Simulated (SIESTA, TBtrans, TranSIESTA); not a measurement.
# Green-function transport: stilbenedithiolate between two C chains, part 2 of 4

Which level of theory is enough for the transmission of stilbenedithiolate between two C chains? The current runs along the third cell vector; the first and last atoms are layers of the leads.

SIESTA 5.4.2, TranSIESTA 5.4.2 and TBtrans 5.4.2; PBE, numerical atomic orbitals (DZP), PseudoDojo norm-conserving files converted to PSML; other levels are named step by step (the session's first sound run).

So far. Step 2 (One principal layer of the lead): SIESTA lists orbital radii in bohr. The longest on the lead's atoms, 5.44 bohr, is 2.88 Å, so two such orbitals overlap up to 5.75 Å; the nearest atoms of layers two apart are 8.96 Å apart. The projectors of the pseudopotentials let the Hamiltonian reach a little farther than the overlap. Step 3 (Self-consistent junction, 0 V, case PBE, DZP): The open region is not held to a fixed charge; it ends 7.4e-4 electron over neutrality, which is small.

## 4. T(E) at 0 V, case PBE, DZP

This step: PBE, numerical atomic orbitals (DZP), PseudoDojo norm-conserving files converted to PSML; open system by non-equilibrium Green functions (TBtrans 5.4.2).

With the Hamiltonian fixed, the transmission follows on an energy grid along the real axis; no further self-consistency is needed.

Input file TBT.fdf:

```
TS.Voltage 0 eV
%block TBT.k
  1 0 0 0.0
  0 1 0 0.0
  0 0 1 0.0
%endblock TBT.k
%block TBT.Contour.line
  from -2.0125 eV to 2.0125 eV
  delta 0.025 eV
  method mid-rule
%endblock TBT.Contour.line
TBT.T.Bulk true
TBT.DOS.Gf true
TBT.T.Eig 3
TBT.Elecs.Eta 0.0001 eV
TBT.DOS.A true
TBT.Current.Orb true
%include DEV.fdf
```

The run is started by

```sh
$ OMP_NUM_THREADS=1 mpirun -n 2 tbtrans TBT.fdf > dzp.tbt0.out
```

The log of the run:

```text
[set-up: chosen lines alone; mixer, timer, moment and ruler lines and repeats of a warning are left out throughout]
                           *  WELCOME TO TBtrans  *
reinit: Reading from file TBT.fdf
reinit: System Label: DEV
tbt: Number of transport k-points = 1
tbt: Electronic temperature (reference)             =  300.0000 K
tbt: No applied bias
tbt:           >> Electrodes <<
tbt: >> Left
tbt:   Chemical shift                               =    0.000000 eV
tbt:   Electronic temperature                       =  300.000000 K
tbt:   Electrode self-energy imaginary Eta          =  0.1000E-03 eV
tbt: >> Right
tbt:   Chemical shift                               =    0.000000 eV
tbt:   Electronic temperature                       =  300.000000 K
tbt:   Electrode self-energy imaginary Eta          =  0.1000E-03 eV
ts:              >> TBtrans contour <<
 Left principal cell is perfect!
 Right principal cell is perfect!
Region (30): [A]-device
  [ 7 -- 36 ]
  [ 1 -- 6 ]
  [ 7 -- 10 ]
  [ 37 -- 42 ]
  [ 33 -- 36 ]
Region (5): [TRI] device region
tbt: [memory] sum of electrode and sparse: 3.423 MB
tbt: Estimated file size of DEV.TBT.nc: 31.857 MB
[...]
Currents (ensure entire Fermi function window):
Left -> Right, V [V] / I [A]:  0.00000     V /  0.00000     A
Left -> Right, V [V] / P [W]:  0.00000     V /  0.00000     W
```

Wall time 6.7 s (2 MPI ranks of Arm Neoverse V1, shared host); peak memory 0.19 GiB.

Numbers from this step:

```
transmission at the Fermi level : 0.009755
open channels of the lead       : 2.000
conductance                     : 0.009869 G₀
thermopower                     : -10.65 μV/K
```

One spin. The transmission by energy, zero at the Fermi level:

| energy (eV) | transmission |
| --- | --- |
| -2.000 | 0.616 |
| -1.900 | 0.452 |
| -1.800 | 0.312 |
| -1.700 | 0.209 |
| -1.600 | 0.140 |
| -1.500 | 0.0952 |
| -1.400 | 0.0661 |
| -1.300 | 0.0473 |
| -1.200 | 0.0348 |
| -1.100 | 0.0264 |
| -1.000 | 0.0207 |
| -0.900 | 0.0166 |
| -0.800 | 0.0138 |
| -0.700 | 0.0118 |
| -0.600 | 0.0103 |
| -0.500 | 0.00937 |
| -0.400 | 0.00874 |
| -0.300 | 0.00843 |
| -0.200 | 0.00844 |
| -0.100 | 0.00882 |
| 0.000 | 0.00976 |
| 0.100 | 0.0117 |
| 0.200 | 0.0160 |
| 0.300 | 0.0290 |
| 0.400 | 0.135 |
| 0.450 | 0.662 |
| 0.500 | 0.0980 |
| 0.600 | 0.0216 |
| 0.675 | 0.283 |
| 0.700 | 0.0299 |
| 0.800 | 0.00680 |
| 0.900 | 0.00888 |
| 1.000 | 0.0137 |
| 1.100 | 0.0229 |
| 1.200 | 0.0420 |
| 1.300 | 0.0895 |
| 1.400 | 0.240 |
| 1.500 | 0.766 |
| 1.550 | 0.991 |
| 1.600 | 0.794 |
| 1.700 | 0.356 |
| 1.800 | 0.203 |
| 1.900 | 0.147 |
| 2.000 | 0.121 |

Mulliken DOS an atom, one spin over height of the atomic layer and energy from the Fermi level.

log10 of the mean of each cell in states/eV. Values, 12 rows by 16 columns:
```
-1.3 -0.8 -1.1 -1.9 -1.8 -1.6 -2.0 -1.5 -1.1 -2.0 -1.6 -1.9 -1.8 -1.1 -0.8 -1.3
-1.2 -0.8 -0.7 -1.2 -1.6 -1.0 -1.4 -0.9 -0.5 -1.4 -1.0 -1.5 -1.2 -0.7 -0.8 -1.2
-1.5 -0.8 -1.1 -1.8 -2.0 -1.9 -2.1 -1.9 -1.5 -2.2 -1.9 -2.0 -1.8 -1.1 -0.8 -1.5
-1.2 -0.4 -0.3 -1.1 -1.3 -1.8 -1.8 -2.4 -1.7 -2.4 -2.3 -2.0 -1.8 -0.9 -0.7 -1.6
-1.1 -0.3 -0.1 -0.9 -1.1 -1.4 -1.5 -1.6 -1.2 -1.5 -1.4 -1.1 -0.8  0.0 -0.2 -1.0
-1.7 -0.8 -1.1 -2.1 -2.1 -2.4 -2.4 -2.4 -2.0 -2.2 -2.3 -1.8 -1.8 -1.0 -0.7 -1.7
-1.5 -0.8 -1.0 -2.2 -2.1 -2.6 -2.5 -2.7 -2.3 -2.4 -2.6 -2.0 -2.1 -1.0 -0.8 -1.5
-1.3 -0.8 -0.9 -2.2 -2.1 -2.6 -2.5 -2.7 -2.3 -2.4 -2.6 -2.0 -2.2 -0.9 -0.8 -1.3
-1.1 -0.8 -0.8 -2.1 -2.0 -2.5 -2.4 -2.5 -2.1 -2.3 -2.5 -1.9 -2.1 -0.8 -0.8 -1.1
-1.0 -0.8 -0.7 -2.0 -1.8 -2.3 -2.2 -2.3 -1.9 -2.1 -2.2 -1.8 -2.0 -0.7 -0.9 -0.9
-0.9 -0.9 -0.6 -1.8 -1.7 -1.9 -2.0 -1.9 -1.5 -1.9 -1.9 -1.6 -1.8 -0.6 -0.9 -0.8
-0.8 -1.0 -0.5 -1.5 -1.5 -1.5 -1.7 -1.5 -1.1 -1.7 -1.5 -1.5 -1.5 -0.5 -1.0 -0.8
```
Columns: height of the atomic layer (Å) from 8.32 to 26.9 (not evenly spaced); rows upwards: energy from the Fermi level (eV) from -2 to 2.

One spin. The open channels of the lead stays at 2.00 for energy from -2 to 2 eV.

The density of states, device has structure finer than the step of the table below, so its rows give means over 0.1 eV, whole bins alone (the curve runs from -2 to 2 eV). Peaks (eV: height): 0.45: 14.7, 0.68: 21.1, 1.55: 3.92.

One spin; device region. The density of states, device by energy, zero at the Fermi level; means over each step:

```
energy (eV)  density of states, device (states/eV)
       -1.9                                   1.91
       -1.8                                   1.77
       -1.7                                   1.63
       -1.6                                   1.49
       -1.5                                   1.38
       -1.4                                   1.28
       -1.3                                   1.19
       -1.2                                   1.12
       -1.1                                   1.05
       -1.0                                  0.994
       -0.9                                  0.942
       -0.8                                  0.896
       -0.7                                  0.855
       -0.6                                  0.819
       -0.5                                  0.786
       -0.4                                  0.758
       -0.3                                  0.733
       -0.2                                  0.714
       -0.1                                  0.699
        0.0                                  0.693
        0.1                                  0.702
        0.2                                  0.749
        0.3                                  0.972
        0.4                                   4.81
        0.5                                   5.17
        0.6                                   2.38
        0.7                                   7.44
        0.8                                  0.825
        0.9                                  0.696
        1.0                                  0.684
        1.1                                  0.715
        1.2                                  0.802
        1.3                                   1.02
        1.4                                   1.66
        1.5                                   3.30
        1.6                                   3.00
        1.7                                   1.50
        1.8                                  0.990
        1.9                                  0.840
```

Table of eigenchannel transmission, channel 1 by energy, zero at the Fermi level:

energy (eV), eigenchannel transmission, channel 1 and a bar:
```
   -2.000      0.616 #######################
   -1.800      0.312 ############
   -1.600      0.140 #####
   -1.400      0.066 ##
   -1.200      0.035 #
   -1.000      0.021 #
   -0.800      0.014 
   -0.600      0.010 
   -0.400      0.009 
   -0.200      0.008 
    0.000      0.010 
    0.200      0.016 
    0.400      0.135 #####
    0.600      0.022 #
    0.800      0.007 
    1.000      0.014 
    1.200      0.042 #
    1.400      0.240 #########
    1.600      0.794 ##############################
    1.800      0.203 #######
    2.000      0.121 ####
```

The conductance is 0.00987 G0. At the Fermi level one eigenchannel carries it, with T = 0.0098. The thermopower is negative, since T(E) rises through the Fermi level. By hand: With G0 = 2e²/h = 77.48 µS, G = 0.00987 × 77.48 µS = 0.765 µS, a resistance of 1.31 MΩ. Mott's formula S = −(π²k²T/3e) d ln T/dE has the factor 7.33 µV/K × eV at 300 K; T(−0.05 eV) = 0.009203 and T(+0.05 eV) = 0.01054 give a slope of 1.36 per eV and S ≈ -9.97 µV/K, against -10.6 from the full integral.

## 5. The junction at zero bias, case basis TZP

This step: PBE, numerical atomic orbitals (TZP), PseudoDojo norm-conserving files converted to PSML; open system by non-equilibrium Green functions (TranSIESTA 5.4.2).

Changed here: basis TZP. A smaller basis is cheaper as a rule and a larger one more complete; the conductance shows what that is worth. The electrode was run again at this level first.

Input file DEV.fdf:

```
SystemLabel DEV
NumberOfAtoms 42
NumberOfSpecies 3
%block ChemicalSpeciesLabel
  1 6 C
  2 16 S
  3 1 H
%endblock ChemicalSpeciesLabel
LatticeConstant 1.0 Ang
%block LatticeVectors
  11.974378 0.000000 0.000000
  0.000000 9.311246 0.000000
  0.000000 0.000000 35.185890
%endblock LatticeVectors
AtomicCoordinatesFormat Ang
%block AtomicCoordinatesAndAtomicSpecies
  5.987189 4.655623 0.640000 1
  5.987189 4.655623 1.920000 1
  5.987189 4.655623 3.200000 1
  5.987189 4.655623 4.480000 1
  5.987189 4.655623 5.760000 1
  5.987189 4.655623 7.040000 1
  5.987189 4.655623 8.320000 1
  5.987189 4.655623 9.600000 1
  5.425387 4.072545 11.151418 2
  5.493196 4.172530 12.925766 1
  7.648137 4.339167 13.031199 3
  3.351806 4.015386 13.172733 3
  6.715841 4.296193 13.588532 1
  4.313808 4.114984 13.670142 1
  6.757464 4.367049 14.985580 1
  4.355990 4.187022 15.066626 1
  7.721579 4.483346 15.474788 3
  3.422513 4.141929 15.623378 3
  5.578767 4.300987 15.738896 1
  5.576734 4.402470 17.204891 1
  7.315645 3.250000 17.568635 3
  4.759476 4.979668 17.630708 3
  6.498747 3.827812 17.994461 1
  6.496661 3.929284 19.460467 1
  8.653821 4.075040 19.577103 3
  4.354455 3.740674 19.724411 3
  7.719670 4.037420 20.133280 1
  5.317852 3.863065 20.213591 1
  7.761675 4.108465 21.529827 1
  5.359232 3.933502 21.610675 1
  8.724378 4.197209 22.027930 3
  4.428283 3.873244 22.168679 3
  6.581135 4.064915 22.273311 1
  6.650026 4.145853 24.048593 2
  5.987189 4.655623 25.585890 1
  5.987189 4.655623 26.865890 1
  5.987189 4.655623 28.145890 1
  5.987189 4.655623 29.425890 1
  5.987189 4.655623 30.705890 1
  5.987189 4.655623 31.985890 1
  5.987189 4.655623 33.265890 1
  5.987189 4.655623 34.545890 1
%endblock AtomicCoordinatesAndAtomicSpecies
XC.Functional GGA
XC.Authors PBE
PAO.BasisSize TZP
PAO.EnergyShift 0.01 Ry
PAO.SplitNorm 0.15
Mesh.Cutoff 250 Ry
ElectronicTemperature 300 K
Spin non-polarized
MaxSCFIterations 200
SCF.MustConverge true
SCF.DM.Tolerance 0.002
SCF.H.Tolerance 0.03 eV
TS.SCF.DM.Tolerance 0.0001
TS.SCF.H.Tolerance 2.205e-04 Ry
SCF.Mixer.Method Pulay
SCF.Mixer.Weight 0.1
SCF.Mixer.History 10
WriteMullikenPop 1
%block kgrid.MonkhorstPack
  1 0 0 0.0
  0 1 0 0.0
  0 0 5 0.0
%endblock kgrid.MonkhorstPack
%block TS.Elecs
  Left
  Right
%endblock TS.Elecs
%block TS.Elec.Left
  HS ELEC.TSHS
  chemical-potential Left
  semi-inf-direction -A3
  electrode-position 1
  bulk true
  Eta 0.0001 eV
  Out-of-core true
  tbt.Out-of-core false
%endblock TS.Elec.Left
%block TS.Elec.Right
  HS ELEC.TSHS
  chemical-potential Right
  semi-inf-direction +A3
  electrode-position end -1
  bulk true
  Eta 0.0001 eV
  Out-of-core true
  tbt.Out-of-core false
%endblock TS.Elec.Right
%block TS.ChemPots
  Left
  Right
%endblock TS.ChemPots
%block TS.ChemPot.Left
  mu V/2
  contour.eq
    begin
      C-Left
      T-Left
    end
%endblock TS.ChemPot.Left
%block TS.Contour.C-Left
  part circle
  from -40.0 eV + V/2 to -10 kT + V/2
  points 25
  method g-legendre
%endblock TS.Contour.C-Left
%block TS.Contour.T-Left
  part tail
  from prev to inf
  points 10
  method g-fermi
%endblock TS.Contour.T-Left
%block TS.ChemPot.Right
  mu -V/2
  contour.eq
    begin
      C-Right
      T-Right
    end
%endblock TS.ChemPot.Right
%block TS.Contour.C-Right
  part circle
  from -40.0 eV - V/2 to -10 kT - V/2
  points 25
  method g-legendre
%endblock TS.Contour.C-Right
%block TS.Contour.T-Right
  part tail
  from prev to inf
  points 10
  method g-fermi
%endblock TS.Contour.T-Right
TS.Elecs.Neglect.Principal true
TS.Contours.Eq.Pole 2.5 eV
%block TS.Contours.nEq
  neq
%endblock TS.Contours.nEq
%block TS.Contour.nEq.neq
  part line
  from -|V|/2 - 5 kT to |V|/2 + 5 kT
  delta 0.02 eV
  method mid-rule
%endblock TS.Contour.nEq.neq
SaveElectrostaticPotential true
DM.UseSaveDM true
SolutionMethod transiesta
TS.Voltage 0 eV
TS.SCF.dQ.Converge false
TS.Contours.nEq.Eta 0.005 eV
```

The run is started by

```sh
$ OMP_NUM_THREADS=1 mpirun -n 2 siesta DEV.fdf > tzp.scf0.out
```

The log of the run:

```text
[...]
initatomlists: Number of atoms, orbitals, and projectors:     42   604   326
siesta: k-grid: Number of k-points = 3
ts: Voltage                                         =    0.0000 Volts
Attempting to read DM, EDM from TSDE file... Failed...
Attempting to read DM from file... Failed...
InitMesh: MESH = 120 x 90 x 360 = 3888000
[...]
iscf     Eharris(eV)        E_KS(eV)     FreeEng(eV)     dDmax    Ef(eV) dHmax(eV)
[...]
ts-scf:   12    -6875.605980    -6875.692455    -6875.692455  0.004205 -4.751696  0.010053
[...]
ts-q:    92.302    22.555     1.522    22.555     1.521  0.664E-03
ts-scf:   15    -6875.673491    -6875.672686    -6875.672686  0.000029 -4.751696  0.000323
[...]
SCF Convergence by DM+H criterion
max |DM_out - DM_in|         :     0.0000292617
max |H_out - H_in|      (eV) :     0.0003233335
     Q(TS) - Q(dev)          :     0.0006643740
SCF cycle converged after 15 iterations
Total charge                  [Q]  :    142.00066
Excess charge                [dQ]  :  6.64374E-04
siesta:         Total =   -5641.351123
siesta:         Fermi =      -4.751696
dhscf: Vacuum level (max, mean) =   -0.027773   -0.606139 eV
Job completed
```

Run time: 84 s. Hardware: 2 MPI ranks; peak memory 1 GiB.

The open region is not held to a fixed charge; it ends 6.6e-4 electron over neutrality, which is small. The largest force on an atom between the electrode layers and over 3 Å from them is 4.8 eV/Å, so this geometry lies far from its minimum at this level.

## 6. T(E) at 0 V, case basis TZP

This step: PBE, numerical atomic orbitals (TZP), PseudoDojo norm-conserving files converted to PSML; open system by non-equilibrium Green functions (TBtrans 5.4.2).

TBT.fdf is that of step 4.

The run is started by

```sh
$ OMP_NUM_THREADS=1 mpirun -n 2 tbtrans TBT.fdf > tzp.tbt0.out
```

The log of the run:

```text
[set-up: chosen lines alone; mixer, timer, moment and ruler lines and repeats of a warning are left out throughout]
                           *  WELCOME TO TBtrans  *
reinit: Reading from file TBT.fdf
reinit: System Label: DEV
tbt: Number of transport k-points = 1
tbt: Electronic temperature (reference)             =  300.0000 K
tbt: No applied bias
tbt:           >> Electrodes <<
tbt: >> Left
tbt:   Chemical shift                               =    0.000000 eV
tbt:   Electronic temperature                       =  300.000000 K
[...]
tbt:   Electronic temperature                       =  300.000000 K
tbt:   Electrode self-energy imaginary Eta          =  0.1000E-03 eV
ts:              >> TBtrans contour <<
 Left principal cell is perfect!
 Right principal cell is perfect!
Region (30): [A]-device
  [ 7 -- 36 ]
  [ 1 -- 6 ]
  [ 7 -- 10 ]
  [ 37 -- 42 ]
  [ 33 -- 36 ]
Region (5): [TRI] device region
tbt: [memory] sum of electrode and sparse: 5.657 MB
tbt: Estimated file size of DEV.TBT.nc: 52.151 MB
[...]
Currents (ensure entire Fermi function window):
Left -> Right, V [V] / I [A]:  0.00000     V /  0.00000     A
Left -> Right, V [V] / P [W]:  0.00000     V /  0.00000     W
```

Run time: 13 s. Hardware: 2 MPI ranks; peak memory 0.2 GiB.

One spin. The transmission by energy, zero at the Fermi level:

```
energy (eV)  transmission
     -2.000         0.630
     -1.800         0.322
     -1.600         0.145
     -1.400        0.0679
     -1.200        0.0355
     -1.000        0.0209
     -0.800        0.0139
     -0.600        0.0104
     -0.400       0.00871
     -0.200       0.00837
      0.000       0.00966
      0.200        0.0160
      0.400         0.177
      0.450         0.525
      0.600        0.0232
      0.650         0.449
      0.800       0.00680
      1.000        0.0140
      1.200        0.0425
      1.400         0.241
      1.550         0.991
      1.600         0.791
      1.800         0.201
      2.000         0.122
```

The conductance is 0.00977 G0, 0.99 % under that of the case PBE, DZP. At the Fermi level one eigenchannel carries it, with T = 0.0097. The thermopower is negative, since T(E) rises through the Fermi level. By hand: Mott's formula S = −(π²k²T/3e) d ln T/dE has the factor 7.33 µV/K × eV at 300 K; T(−0.05 eV) = 0.009109 and T(+0.05 eV) = 0.01044 give a slope of 1.37 per eV and S ≈ -10.0 µV/K, against -10.7 from the full integral.

## 7. The junction at zero bias, case basis SZ

This step: PBE, numerical atomic orbitals (SZ), PseudoDojo norm-conserving files converted to PSML; open system by non-equilibrium Green functions (TranSIESTA 5.4.2).

Changed here: basis SZ. A smaller basis is cheaper as a rule and a larger one more complete; the conductance shows what that is worth. The electrode was run again at this level first.

DEV.fdf, as its differences from that of step 5:

```diff
@@ -61,3 +61,3 @@
 XC.Authors PBE
-PAO.BasisSize TZP
+PAO.BasisSize SZ
 PAO.EnergyShift 0.01 Ry
```

The run is started by

```sh
$ OMP_NUM_THREADS=1 mpirun -n 2 siesta DEV.fdf > sz.scf0.out
```

The log of the run:

```text
[...]
initatomlists: Number of atoms, orbitals, and projectors:     42   138   326
siesta: k-grid: Number of k-points = 3
ts: Voltage                                         =    0.0000 Volts
Attempting to read DM, EDM from TSDE file... Failed...
Attempting to read DM from file... Failed...
InitMesh: MESH = 120 x 90 x 360 = 3888000
[...]
iscf     Eharris(eV)        E_KS(eV)     FreeEng(eV)     dDmax    Ef(eV) dHmax(eV)
[...]
ts-scf:    5    -6696.750267    -6696.815403    -6696.815403  0.000977 -7.647175  0.011807
[...]
ts-q:    92.538    22.871     1.223    22.870     1.225  0.162E-01
ts-scf:    8    -6696.807994    -6696.806163    -6696.806163  0.000022 -7.647175  0.000516
[...]
SCF Convergence by DM+H criterion
max |DM_out - DM_in|         :     0.0000223286
max |H_out - H_in|      (eV) :     0.0005155177
     Q(TS) - Q(dev)          :     0.0162145957
SCF cycle converged after 8 iterations
Total charge                  [Q]  :    142.01621
Excess charge                [dQ]  :  1.62146E-02
siesta:         Total =   -5580.136417
siesta:         Fermi =      -7.647175
dhscf: Vacuum level (max, mean) =    0.152753   -0.947132 eV
Job completed
```

Run time: 26 s. Hardware: 2 MPI ranks; peak memory 0.76 GiB.

The open region is not held to a fixed charge; it ends 0.016 electron over neutrality, which is small. The largest force on an atom between the electrode layers and over 3 Å from them is 5.5 eV/Å, so this geometry lies far from its minimum at this level.

## 8. Transmission at zero bias, case basis SZ

This step: PBE, numerical atomic orbitals (SZ), PseudoDojo norm-conserving files converted to PSML; open system by non-equilibrium Green functions (TBtrans 5.4.2).

TBT.fdf is that of step 6.

The run is started by

```sh
$ OMP_NUM_THREADS=1 mpirun -n 2 tbtrans TBT.fdf > sz.tbt0.out
```

The log of the run:

```text
[set-up: chosen lines alone; mixer, timer, moment and ruler lines and repeats of a warning are left out throughout]
                           *  WELCOME TO TBtrans  *
reinit: Reading from file TBT.fdf
reinit: System Label: DEV
tbt: Number of transport k-points = 1
tbt: Electronic temperature (reference)             =  300.0000 K
tbt: No applied bias
tbt:           >> Electrodes <<
tbt: >> Left
tbt:   Chemical shift                               =    0.000000 eV
tbt:   Electronic temperature                       =  300.000000 K
[...]
tbt:   Electronic temperature                       =  300.000000 K
tbt:   Electrode self-energy imaginary Eta          =  0.1000E-03 eV
ts:              >> TBtrans contour <<
 Left principal cell is perfect!
 Right principal cell is perfect!
Region (30): [A]-device
  [ 7 -- 36 ]
  [ 1 -- 6 ]
  [ 7 -- 10 ]
  [ 37 -- 42 ]
  [ 33 -- 36 ]
Region (5): [TRI] device region
tbt: [memory] sum of electrode and sparse: 318.727 kB
tbt: Estimated file size of DEV.TBT.nc: 2.918 MB
[...]
Currents (ensure entire Fermi function window):
Left -> Right, V [V] / I [A]:  0.00000     V /  0.00000     A
Left -> Right, V [V] / P [W]:  0.00000     V /  0.00000     W
```

Elapsed: 0.91 s, on 2 MPI ranks; peak memory 0.21 GiB.

One spin. Table of transmission by energy, zero at the Fermi level:

```csv
energy (eV),transmission
-2.000,0.237
-1.800,0.119
-1.600,0.0604
-1.400,0.0327
-1.200,0.0196
-1.000,0.0130
-0.800,0.00961
-0.600,0.00793
-0.400,0.00732
-0.200,0.00766
0.000,0.00934
0.200,0.0140
0.400,0.0306
0.600,0.182
0.700,0.784
0.800,0.180
0.950,0.238
1.000,0.00330
1.200,0.00264
1.400,0.163
1.475,0.994
1.600,0.154
1.800,0.0581
2.000,0.0500
```

The conductance is 0.00941 G0, 4.6 % under that of the case PBE, DZP. At the Fermi level one eigenchannel carries it, with T = 0.0093. The thermopower is negative, since T(E) rises through the Fermi level. By hand: Mott's formula S = −(π²k²T/3e) d ln T/dE has the factor 7.33 µV/K × eV at 300 K; T(−0.05 eV) = 0.008740 and T(+0.05 eV) = 0.01010 give a slope of 1.45 per eV and S ≈ -10.6 µV/K, against -10.9 from the full integral.

(Continued in part 3 of 4.)

[Logs are printed without paths, hosts, clocks, repeated set-up lines and the standing remarks that a program may print on its own settings, such as how far it seeks lower states.]

[Hosts, paths, dates, database ids (printed as entryN), source tags and the programs' standing remarks are cut or masked in the printed files.]

[The hand estimate by Mott's formula is printed only where it lies within 25 % of the full integral.]
